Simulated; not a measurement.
**Grüneisen parameters and expansion of ZrB2 (P6/mmm)**

Which modes of ZrB2 drive its thermal expansion?

Calculated with an electronic-structure code; DFT LDA, scalar-relativistic, plane waves, PAW; PAW set soft_1.

**1. Set-up**

Symmetry: P6/mmm, No. 191, hexagonal system. Conventional cell: a = 3.170 Å, b = 3.170 Å, c = 3.533 Å, α = 90.00°, β = 90.00°, γ = 120.00°. Nearest to Zr lie 12 B at 2.54 Å. B has 3 B at 1.83 Å and 6 Zr at 2.54 Å nearest. Farther neighbours are not listed.

**2. A first coarse run**

Before spending time, one coarse run tells the gap and the pressure of the starting cell.

input.yaml

```yaml
crystal:
  lattice:
    - [3.17, 0.0, 0.0]
    - [-1.585, 2.74530053, 0.0]
    - [0.0, 0.0, 3.533]
  atoms:
    - { symbol: Zr, position: [0.0, 0.0, 0.0] }
    - { symbol: B, position: [0.3333333333, 0.6666666667, 0.5] }
    - { symbol: B, position: [0.6666666667, 0.3333333333, 0.5] }
kpoints:
  mp_grid: { grid: [6, 6, 6] }
hamiltonian:
  xc: lda
  pseudopotentials: { kind: paw, paw: { folder: soft_1 }, xc_functional: pbe }
scf:
  occupations: { method: gaussian, width: 0.1 }
  lower_state_search: "off"
output:
  forces: true
  stress: true
  eigenvalues: true
```

Started as:

```
dft run input.yaml --threads 18 --pin off --max-ram 92160MiB --backend cuda --events-out ev --progress --plain --runs-dir out --max-vram 78GiB
```

Numbers of over 12 decimals in the logs are rounded to 6 here.

What it wrote:

```text
Engine: dft, aarch64-unknown-linux-gnu
Pseudopotentials: kind: paw
Pseudopotential: Zr, paw, valence charge 12, recommended cutoff 420 eV (normal), soft_1/Zr.paw
Pseudopotential: B, paw, valence charge 3, recommended cutoff 420 eV (normal), soft_1/B.paw
Functional definition: SPW92
  exchange = slater_x
  correlation = pw_c
device memory: the entry about to start is reckoned to put 0.7 GiB on a device that reports 126.9 GiB free (of which the cap on the GPU budget leaves the run 78.0 GiB)
GPU FFT provider: cuFFT
GPU libraries: cuBLAS 13.8.1, cuFFT 12.4.0, cuSOLVER 12.3.2
GPU matrix products: emulated (plane waves: as basis.precision tells), large ones in fixed point in workspaces of 1.00 GiB
Crystal: 3 atoms, lattice volume = 30.746 Å³
Basis set: ecut = 420 eV, 575 PW (Γ)
Bands: 13, of which v1, the nominal top of the filled ones, is band 9 counted from 1 (8 counted from 0)
Symmetry: 24 space group operations
Space group: P6/mmm (ITA 191), of the structure as read, at distance tolerance 3.1e-5 Å
k-points: 28 of 216
Non-local potential: Zr, projectors of the file, l = 0: 3, l = 1: 2, l = 2: 2, l = 3: 1
Non-local potential: B, projectors of the file, l = 0: 2, l = 1: 2, l = 2: 1
PAW form: soft (Blöchl's): semilocal exchange-correlation on the pseudo side does not see the compensation charge
PAW frozen core: Zr, regenerated for the run's functional, and the local potential with it (the file was generated under x = pbe(κ = 0.804, μ = 0.219515), c = pbe(β = 0.066725))
PAW frozen core: B, regenerated for the run's functional, and the local potential with it (the file was generated under x = pbe(κ = 0.804, μ = 0.219515), c = pbe(β = 0.066725))
PAW one-centre angular grid: Zr, 590 points (default); XC on 64 Gauss nodes
PAW one-centre angular grid: B, 110 points (default); XC on 64 Gauss nodes
Initial density: superposition of atomic densities (chi_scale 0.1, normalization cell, long waves kept (reshape's long-wave potential 0.00 eV rms))
Initial wavefunctions: pseudopotential atomic-orbital guess
GPU buffer pool allocated for 13824 grid points (all kernels)
GPU transforms: local potential and band sums: pruned to the plane-wave sphere, on 24×24×24
Functional: x = slater, c = lda
SCF iter   1: F=—  HF=-4380.735768 eV  |F-HF|=—  |Δ(HF+E_count)|=         —  Δρ=5.59e-2  dr2=1.79e0  ethr=3.10e-3  ⟨swp⟩=5.0  Hψ=1819  notcnv=0
preconditioner: auto → none  [insulator: Δε(μ)=0.257 eV  Ē_g=16.937 eV  σ=0.100 eV  W_gap=0.59  n_scr=8 (ndim 8)  ℏωp=26.8 eV  f_vac=0.000  D(μ)=1.44/eV (n_scr^D=20)  ε∞_Penn≈3.5]
SCF iter   2: F=—  HF=-4380.319877 eV  |F-HF|=—  |Δ(HF+E_count)|=   4.16e-1  Δρ=2.64e-2  dr2=4.02e-1  ethr=3.10e-3  ⟨swp⟩=2.7  Hψ=889  notcnv=0
SCF iter   3: F=—  HF=-4380.211350 eV  |F-HF|=—  |Δ(HF+E_count)|=   1.09e-1  Δρ=8.43e-3  dr2=1.26e-2  ethr=2.23e-3  ⟨swp⟩=2.0  Hψ=706  notcnv=0
SCF iter   4: F=—  HF=-4380.212643 eV  |F-HF|=—  |Δ(HF+E_count)|=   1.29e-3  Δρ=1.34e-3  dr2=4.21e-4  ethr=6.99e-5  ⟨swp⟩=2.7  Hψ=574  notcnv=0
SCF iter   5: F=—  HF=-4380.212734 eV  |F-HF|=—  |Δ(HF+E_count)|=   9.17e-5  Δρ=1.60e-4  dr2=7.50e-6  ethr=2.34e-6  ⟨swp⟩=2.5  Hψ=593  notcnv=0
SCF iter   6: F=—  HF=-4380.212743 eV  |F-HF|=—  |Δ(HF+E_count)|=   8.85e-6  Δρ=2.55e-5  dr2=9.05e-8  ethr=5.56e-10  ⟨swp⟩=4.0  Hψ=2549  notcnv=0
SCF iter   7: F=-4380.212743 eV  HF=-4380.212743 eV  |F-HF|=4.83e-10  |Δ(HF+E_count)|=   3.76e-8  Δρ=4.85e-6  dr2=3.16e-9  ethr=5.03e-10  ⟨swp⟩=2.1  Hψ=1295  notcnv=0
SCF 1 converged in 7 iterations: F = -4380.212743 eV  dr2 = 3.16e-9
  greatest PAW one-centre occupation: 0.994 electrons in one spin orbital (limit 2), on the Zr atom at site 0 (counted from 0), in its partial waves of l = 0
SCF converged after 7 iterations
Free energy (F): -4380.212743 eV
Harris-Foulkes:  -4380.212743 eV  (|F-HF|=4.83e-10)
Internal energy: -4380.207620 eV  (E = F + TS)
E sigma→0 (E₀):  -4380.210182 eV
Entropy (-TS):   -0.005123 eV (-1.708 meV/atom)
Fermi energy:    15.110947 eV
--- Per-component energies (eV) ---
  E_band       = -29.194489
  E_kinetic    = 418.950615
  E_local      = -534.269734  (includes V_loc(G=0)·N_el)
  E_nonlocal   = 94.415203
  E_hartree    = 179.096979
  E_xc         = -221.550307
  E_vxc        = -263.070204  (∫ρ·V_xc dr)
  E_paw        = -3003.127820  (= ΣΔE_a)
  E_vpaw       = -103.413613  (= ΣTr[D̂ρ^β])
  E_aug_tail   = -0.000005  (compensation charges beyond the density's cutoff)
  E_ewald      = -1314.184620
  E_core_change = 0.462069  (= ΣΔE_core)
  E_smearing   = -0.005123  (= −TS)
  E_closure    = 0.000000  (closes the sum)
  Σ components = -4380.212743   (vs F -4380.212743, Δ=0.00e0)
--- Forces (eV/Å), atoms counted from 1 ---
  atom   1  Zr     0.00000000     0.00000000     0.00000000
  atom   2  B      0.00000000     0.00000000     0.00000000
  atom   3  B     -0.00000000    -0.00000000     0.00000000
  max |Σ_I F_I| component: 1.85e-17 eV/Å
--- Stress (GPa, compression-positive) ---
       -8.113544       0.000000       0.000000
       -0.000000      -8.113544       0.000000
        0.000000       0.000000      -9.388860
  P = ⅓ Tr σ = -8.5386 GPa (-85.386 kbar)
--- Band table (eV; the first three rows and the last of 28) ---
  k-point 0: bands = [... 5 lower, 12.8680, 12.8680, 12.9031, 13.1859, 18.8614, 18.8614, 19.6433, 19.6433]
  k-point 1: bands = [... 5 lower, 11.2531, 13.1266, 13.1266, 14.7215, 17.4900, 17.4900, 18.8672, 18.8672]
  k-point 2: bands = [... 5 lower, 9.4967, 13.8505, 13.8505, 16.2393, 16.2393, 16.3637, 17.3036, 17.3036]
  k-point 27: bands = [... 5 lower, 6.8601, 10.6021, 12.8570, 12.8570, 19.5358, 21.5383, 21.5383, 22.0527]
```

Wall time 1.2 s (1 × NVIDIA GB200 with 18 threads of Arm Neoverse V2, shared host); peak memory 1.1 GiB; 2 s of CPU time.

Numbers from this step:

```yaml
pressure: -8.539 GPa
volume_per_atom: 10.25 Å³/atom
gap_on_the_k_mesh: 0 eV
```

The start is under -8.5 GPa at this level and looks like a metal on this mesh.

**3. A loose first relaxation**

The start is far from rest, so a relaxation with loose thresholds first brings it near the minimum.

Edit input.yaml of step 2 so:

```diff
@@ -10,3 +10,3 @@
 kpoints:
-  mp_grid: { grid: [6, 6, 6] }
+  mp_grid: { grid: [9, 9, 6] }
 hamiltonian:
@@ -21 +21,6 @@
   eigenvalues: true
+relax:
+  adjacent_minimum: "off"
+  f_tol: 0.05
+  max_steps: 80
+  cell: { stress_tol: 0.5 }
```

What it wrote:

```text
[...]
Crystal: 3 atoms, lattice volume = 30.746 Å³
Basis set: ecut = 420 eV, 575 PW (Γ)
Bands: 13, of which v1, the nominal top of the filled ones, is band 9 counted from 1 (8 counted from 0)
Symmetry: 24 space group operations
[...]
k-points: 48 of 486
[...]
SCF iter   1: F=—  HF=-4380.777254 eV  |F-HF|=—  |Δ(HF+E_count)|=         —  Δρ=5.57e-2  dr2=1.78e0  ethr=3.10e-3  ⟨swp⟩=5.0  Hψ=3097  notcnv=0
[...]
SCF iter   2: F=—  HF=-4380.369119 eV  |F-HF|=—  |Δ(HF+E_count)|=   4.08e-1  Δρ=2.72e-2  dr2=3.82e-1  ethr=3.10e-3  ⟨swp⟩=2.1  Hψ=1242  notcnv=0
[...]
SCF iter   6: F=-4380.256262 eV  HF=-4380.256262 eV  |F-HF|=1.67e-10  |Δ(HF+E_count)|=   2.07e-7  Δρ=9.32e-6  dr2=1.41e-8  ethr=5.56e-10  ⟨swp⟩=5.1  Hψ=3606  notcnv=0
SCF 1 converged in 6 iterations: F = -4380.256262 eV  dr2 = 1.41e-8
[...]
relax step   1: F+E_penalty+E_count = -4380.25626174 eV  Δ(F+E_penalty+E_count) = +0.000e0 eV  max|allowed force component| = 3.084e-17 eV/Å  Δτ_max = 0.0000 Å  P = -8.702 GPa  Ω = 30.746 Å³  (6 SCF iters, dr2 threshold 1.00e-7 eV, accepted)
[...]
Crystal: 3 atoms, lattice volume = 29.155 Å³
Basis set: ecut = 420 eV, 563 PW (Γ)
[...]
iter 1 solved again at ethr=1.09e-4 eV; its pass at ethr=3.10e-3 eV (dr2=1.97e-2 eV) is discarded
[...]
SCF iter   2: F=—  HF=-4380.275213 eV  |F-HF|=—  |Δ(HF+E_count)|=   4.77e-3  Δρ=2.50e-3  dr2=3.56e-3  ethr=1.07e-4  ⟨swp⟩=2.0  Hψ=1031  notcnv=0
[...]
SCF iter   6: F=-4380.274105 eV  HF=-4380.274105 eV  |F-HF|=9.91e-11  |Δ(HF+E_count)|=   1.36e-8  Δρ=2.18e-6  dr2=7.66e-10  ethr=3.86e-10  ⟨swp⟩=2.0  Hψ=2391  notcnv=0
SCF 2 converged in 6 iterations: F = -4380.274105 eV  dr2 = 7.66e-10
relax step   2: F+E_penalty+E_count = -4380.27410464 eV  Δ(F+E_penalty+E_count) = -1.784e-2 eV  max|allowed force component| = 2.529e-16 eV/Å  Δτ_max = 0.0000 Å  P = +4.550 GPa  Ω = 29.155 Å³  energy of the carried Pulay correction = +1.035e-3 eV  (6 SCF iters, dr2 threshold 3.00e-7 eV, accepted)
[...]
Crystal: 3 atoms, lattice volume = 29.660 Å³
[...]
SCF iter   6: F=-4380.286552 eV  HF=-4380.286552 eV  |F-HF|=5.46e-12  |Δ(HF+E_count)|=  1.27e-11  Δρ=2.06e-7  dr2=6.52e-12  ethr=2.06e-12  ⟨swp⟩=1.1  Hψ=2695  notcnv=0
SCF 3 converged in 6 iterations: F = -4380.286552 eV  dr2 = 6.52e-12
relax step   3: F+E_penalty+E_count = -4380.28655158 eV  Δ(F+E_penalty+E_count) = -1.245e-2 eV  max|allowed force component| = 2.776e-16 eV/Å  Δτ_max = 0.0000 Å  P = +0.140 GPa  Ω = 29.660 Å³  energy of the carried Pulay correction = +7.116e-4 eV  (6 SCF iters, dr2 threshold 3.00e-7 eV, accepted)
[...]
relax step   4: F+E_penalty+E_count = -4380.28709877 eV  Δ(F+E_penalty+E_count) = -5.472e-4 eV  max|allowed force component| = 1.480e-16 eV/Å  Δτ_max = 0.0000 Å  P = -0.149 GPa  Ω = 29.684 Å³  energy of the carried Pulay correction = +6.913e-4 eV  (6 SCF iters, dr2 threshold 3.00e-7 eV, accepted)
[...]
SCF iter   1: F=—  HF=-4380.286459 eV  |F-HF|=—  |Δ(HF+E_count)|=         —  Δρ=6.12e-5  dr2=1.18e-7  ethr=6.90e-8  ⟨swp⟩=3.0  Hψ=5101  notcnv=0
[...]
SCF iter   2: F=—  HF=-4380.286475 eV  |F-HF|=—  |Δ(HF+E_count)|=   1.59e-5  Δρ=3.08e-5  dr2=2.81e-8  ethr=6.53e-10  ⟨swp⟩=1.2  Hψ=650  notcnv=0
[...]
SCF iter   3: F=-4380.286475 eV  HF=-4380.286475 eV  |F-HF|=4.09e-11  |Δ(HF+E_count)|=   6.75e-8  Δρ=8.34e-7  dr2=1.18e-10  ethr=1.56e-10  ⟨swp⟩=2.0  Hψ=1039  notcnv=0
[...]
SCF iter   7: F=-4380.286475 eV  HF=-4380.286475 eV  |F-HF|=0.00e0  |Δ(HF+E_count)|=    0.00e0  Δρ=3.11e-10  dr2=8.67e-18  ethr=1.00e-12  ⟨swp⟩=1.0  Hψ=1440  notcnv=0
SCF 5 converged in 7 iterations: F = -4380.286475 eV  dr2 = 8.67e-18
relax step   5: F+E_penalty+E_count = -4380.28647526 eV  Δ(F+E_penalty+E_count) = +6.235e-4 eV  max|allowed force component| = 1.480e-16 eV/Å  Δτ_max = 0.0000 Å  P = -0.179 GPa  Ω = 29.684 Å³  stress off target by 2.18e-1 GPa  SCF on the basis re-selected at this cell (its energy is not comparable with the rows above)  (7 SCF iters)
basis re-selected at this cell: Δ(F+E_penalty+E_count) = +6.235e-4 eV, ΔP = -0.029 GPa vs the last step (what re-selecting the basis moved, of the pressure what is left beyond the Pulay correction that the steps carried, after the strain that the cell walked since its last selection, with what the two solves' SCF thresholds leave and, on support functions, any second-order correction that the steps lacked; it is no m [...]
SCF converged after 7 iterations
Free energy (F): -4380.286475 eV
[...]
Internal energy: -4380.284335 eV  (E = F + TS)
E sigma→0 (E₀):  -4380.285405 eV
Entropy (-TS):   -0.002140 eV (-0.713 meV/atom)
Fermi energy:    16.093532 eV
[...]
--- Stress (GPa, compression-positive) ---
       -0.217714      -0.000000       0.000000
       -0.000000      -0.217714       0.000000
        0.000000       0.000000      -0.100145
  P = ⅓ Tr σ = -0.1785 GPa (-1.785 kbar)
--- Band table (eV; the first three rows and the last of 48) ---
  k-point 0: bands = [... 5 lower, 13.3601, 13.3601, 13.4084, 13.8106, 19.6097, 19.6097, 20.4144, 20.4144]
  k-point 1: bands = [... 5 lower, 11.8046, 13.6282, 13.6282, 15.3127, 18.1473, 18.1473, 19.5932, 19.5932]
  k-point 2: bands = [... 5 lower, 10.0217, 14.3798, 14.3798, 16.8374, 16.8374, 17.0167, 17.9520, 17.9520]
  k-point 47: bands = [... 5 lower, 7.2920, 11.1598, 13.4251, 13.4251, 20.3456, 22.4681, 22.4681, 22.9240]
--- Relaxed structure (4 steps of the walk, 4 accepted, 1 SCFs on fresh bases) ---
  F+E_penalty+E_count = -4380.28647526 eV   max|allowed force component| = 1.480e-16 eV/Å   (the final SCF, on the basis selected at the relaxed cell)
  cell:  # Å, volume = 29.6844 Å³
    - [3.135570, 0.0, 0.0]
    - [-1.567785, 2.715483, 0.0]
    - [0.0, 0.0, 3.486294]
  atoms:
    - { symbol: Zr, position: [0, 0, 0.0] }
    - { symbol: B, position: [0.333333, 0.666667, 0.5] }
    - { symbol: B, position: [0.666667, 0.333333, 0.5] }
```

Wall time 3.8 s (1 × NVIDIA GB200 with 18 threads); peak memory 1.1 GiB; 8.8 s of CPU time.

Step by step:

| step | energy less that of the first step (eV) | largest force component (eV/Å) | pressure (GPa) | volume (Å³) |
| --- | --- | --- | --- | --- |
| 1 | 0.0000 | 0.0000 | -8.70 | 30.75 |
| 2 | -0.0178 | 0.0000 | 4.55 | 29.15 |
| 3 | -0.0303 | 0.0000 | 0.14 | 29.66 |
| 4 | -0.0308 | 0.0000 | -0.15 | 29.68 |
| 5* | -0.0302 | 0.0000 | -0.18 | 29.68 |

Relaxation steps marked * repeat the geometry before them on a plane-wave basis chosen anew for their cell, so energy and pressure can jump there.

The run keeps the 24 symmetry operations that it works with, so distortions that break them were not tested.

| conventional cell, symmetrised | before | after | change |
| --- | --- | --- | --- |
| a (Å) | 3.170 | 3.136 | -1.1 % |
| b (Å) | 3.170 | 3.136 | -1.1 % |
| c (Å) | 3.533 | 3.486 | -1.3 % |
| volume (Å³/atom) | 10.25 | 9.89 | -3.5 % |

The relaxed structure:

```xyz
3
Lattice="3.1356 0.0000 0.0000 -1.5678 2.7155 0.0000 0.0000 0.0000 3.4863" Properties=species:S:1:pos:R:3 pbc="T T T"
Zr    0.0000    0.0000    0.0000
B     0.0000    1.8103    1.7431
B     1.5678    0.9052    1.7431
```

Numbers from this step:

| Property | Result |
| --- | --- |
| pressure | -0.1785 GPa |
| volume per atom | 9.895 Å³/atom |

The relaxation ends with a pressure of -0.18 GPa.

**4. Relaxation**

Phonons are second derivatives about a minimum, so cell and atoms are relaxed first, inside the symmetry of the start.

input.yaml, the sections that differ from step 3:

```yaml
crystal:
  lattice:
    - [3.1355695476, 0.0, 0.0]
    - [-1.5677847738, 2.7154828835, 0.0]
    - [0.0, 0.0, 3.4862943957]
  atoms:
    - { symbol: Zr, position: [0.0, 0.0, 0.0] }
    - { symbol: B, position: [0.3333333333, 0.6666666667, 0.5] }
    - { symbol: B, position: [0.6666666667, 0.3333333333, 0.5] }
kpoints:
  mp_grid: { grid: [15, 15, 12] }
relax:
  adjacent_minimum: "off"
  f_tol: 0.005
  max_steps: 80
  cell: { stress_tol: 0.05 }
# hamiltonian, scf, output: as in step 3
```

What it wrote:

```text
[...]
Crystal: 3 atoms, lattice volume = 29.684 Å³
Basis set: ecut = 420 eV, 563 PW (Γ)
Bands: 13, of which v1, the nominal top of the filled ones, is band 9 counted from 1 (8 counted from 0)
Symmetry: 24 space group operations
[...]
k-points: 189 of 2700
[...]
k-point 188: bands = [... 5 lower, 7.3060, 11.1668, 13.4425, 13.4425, 20.3477, 22.4795, 22.4795, 22.9353]
--- Relaxed structure (3 steps of the walk, 3 accepted, 1 SCFs on fresh bases) ---
[...]
cell:  # Å, volume = 29.6590 Å³
    - [3.132798, 0, 0]
    - [-1.566399, 2.713083, 0]
    - [0, 0, 3.489480]
  atoms:
    - { symbol: Zr, position: [0, 0, 0.0] }
    - { symbol: B, position: [0.333333, 0.666667, 0.5] }
    - { symbol: B, position: [0.666667, 0.333333, 0.5] }
[key lines of the parts left out:]
SCF converged after 7 iterations
Free energy (F): -4380.295098 eV
Fermi energy:    16.075537 eV
P = ⅓ Tr σ = -0.0037 GPa (-0.037 kbar)
```

It took 5.2 s on 1 × NVIDIA GB200 with 18 threads; peak memory 1.1 GiB.

Little changed from the start: no atom moved by 0.005 Å and no cell edge by 0.1 %.

This step gave:

| Quantity | Value |
| --- | --- |
| pressure | -0.003726 GPa |
| volume per atom | 9.886 Å³/atom |

**5. Tight relaxation**

The relaxation is repeated with tighter thresholds on force and stress, since phonons are sensitive to what is left; a change of mesh or smearing in the input moves the cell too.

input.yaml, the sections that differ from step 4:

```yaml
crystal:
  lattice:
    - [3.13279833, 0.0, 0.0]
    - [-1.566399165, 2.7130829387, 0.0]
    - [0.0, 0.0, 3.4894802071]
  atoms:
    - { symbol: Zr, position: [0.0, 0.0, 0.0] }
    - { symbol: B, position: [0.3333333333, 0.6666666667, 0.5] }
    - { symbol: B, position: [0.6666666667, 0.3333333333, 0.5] }
scf:
  occupations: { method: methfessel_paxton, width: 0.2 }
  lower_state_search: "off"
relax:
  adjacent_minimum: "off"
  f_tol: 0.001
  max_steps: 60
  cell: { stress_tol: 0.01 }
# kpoints, hamiltonian, output: as in step 4
```

What it wrote:

```text
[...]
GPU FFT provider: cuFFT
GPU libraries: cuBLAS 13.8.1, cuFFT 12.4.0, cuSOLVER 12.3.2
[...]
Crystal: 3 atoms, lattice volume = 29.659 Å³
Basis set: ecut = 420 eV, 563 PW (Γ)
Bands: 13, of which v1, the nominal top of the filled ones, is band 9 counted from 1 (8 counted from 0)
Symmetry: 24 space group operations
[...]
k-points: 189 of 2700
[...]
k-point 188: bands = [... 5 lower, 7.3064, 11.1667, 13.4429, 13.4429, 20.3472, 22.4793, 22.4793, 22.9351]
--- Relaxed structure (2 steps of the walk, 2 accepted, 1 SCFs on fresh bases) ---
[...]
cell:  # Å, volume = 29.6585 Å³
    - [3.132685, 0.0, 0.0]
    - [-1.566342, 2.712985, 0]
    - [0.0, 0, 3.489680]
  atoms:
    - { symbol: Zr, position: [0, 0, 0.0] }
    - { symbol: B, position: [0.333333, 0.666667, 0.500000] }
    - { symbol: B, position: [0.666667, 0.333333, 0.500000] }
[key lines of the parts left out:]
SCF converged after 4 iterations
Free energy (F): -4380.294418 eV
Fermi energy:    16.070254 eV
P = ⅓ Tr σ = -0.0038 GPa (-0.038 kbar)
```

It took 3.4 s on 1 × NVIDIA GB200 with 18 threads; peak memory 1.1 GiB; 15 s of CPU time.

Little changed from the start: no atom moved by 0.005 Å and no cell edge by 0.1 %.

This step gave:

- pressure: -0.003787 GPa

The residual pressure is -0.0038 GPa, small enough for phonons.

(Continued in part 2 of 4.)

[Logs are printed without paths, hosts, clocks, repeated set-up lines and the standing remarks that a program may print on its own settings, such as how far it seeks lower states.]

[Hosts, paths, dates, database ids (printed as entryN), source tags and the programs' standing remarks are cut or masked in the printed files.]

[A step with changed settings may run another functional than the one named; its input shows which.]

[Of the runs on displaced cells, only some may be shown.]
